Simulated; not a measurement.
# Calculated records

## 1T-MgBr2/h-BN heterobilayer (122 atoms): geometry optimisation

The cell holds 122 atoms: 16 Mg, 32 Br, 37 B and 37 N. Cell: a = 15.256 Å, b = 15.256 Å, c = 20.370 Å, α = 90.0°, β = 90.0°, γ = 120.0°. It derives from MgBr2 and BN. 16 cells of 1T-MgBr2 (a = 3.82 A, strained -0.16 %) and 37 cells of h-BN (a = 2.504 A, +0.16 %) on one hexagonal cell, twist 25.28 deg; facing atoms 3.37 A apart; 14 A of vacuum; displaced by a Gaussian of 0.01 A; then relaxed. Regions: layer 1, 48 atoms (16 Mg and 32 Br); layer 2, 74 atoms (37 B and 37 N). Vacuum lies along c.

| Quantity | Value |
| --- | --- |
| method | Kohn-Sham DFT, LDA, PAW (set soft_2), plane waves |
| program | unnamed code |
| settings of one run | cutoff 420 eV, 1×1×1 k-mesh, Gaussian occupations, smearing width 0.025 eV |
| cost | 3 runs, 2.6 min in all on 8 threads of Arm Neoverse V2, shared host (the runs of this entry) |
| notes | One k-point samples the zone, so gaps and level spacings can miss the band edges. The program’s warnings: xc potential rough in thin density. The functional has no dispersion term, which matters for the binding between molecules or layers, where LDA binds through overlap of densities alone. |
| energy change in the relaxation | -4.209 meV/atom |
| r.m.s. displacement | 0.024 Å |
| largest displacement | 0.064 Å |
| free energy per atom | -1116.1789 eV/atom |
| r.m.s. force component | 0.00604 eV/Å |
| spacing of highest filled and lowest empty level | 3.808 eV |
| potential in mid-vacuum, over the Fermi level | 4.683 eV |
| wall time of the 3 DFT runs | 2.6 min |

Relaxation lowers the energy by 4.21 meV/atom and moves atoms by 0.024 Å r.m.s.; the r.m.s. force component goes from 0.38 to 0.0060 eV/Å, and the gap from 3.70 to 3.81 eV. By the final cutoffs no bond was broken or made. First to last step the energy falls by 0.514 eV; the largest move, 0.06 Å, is that of Br44.

[Hosts, paths, dates, database ids (printed as entryN), source tags and the programs' standing remarks are cut or masked in the printed files.]
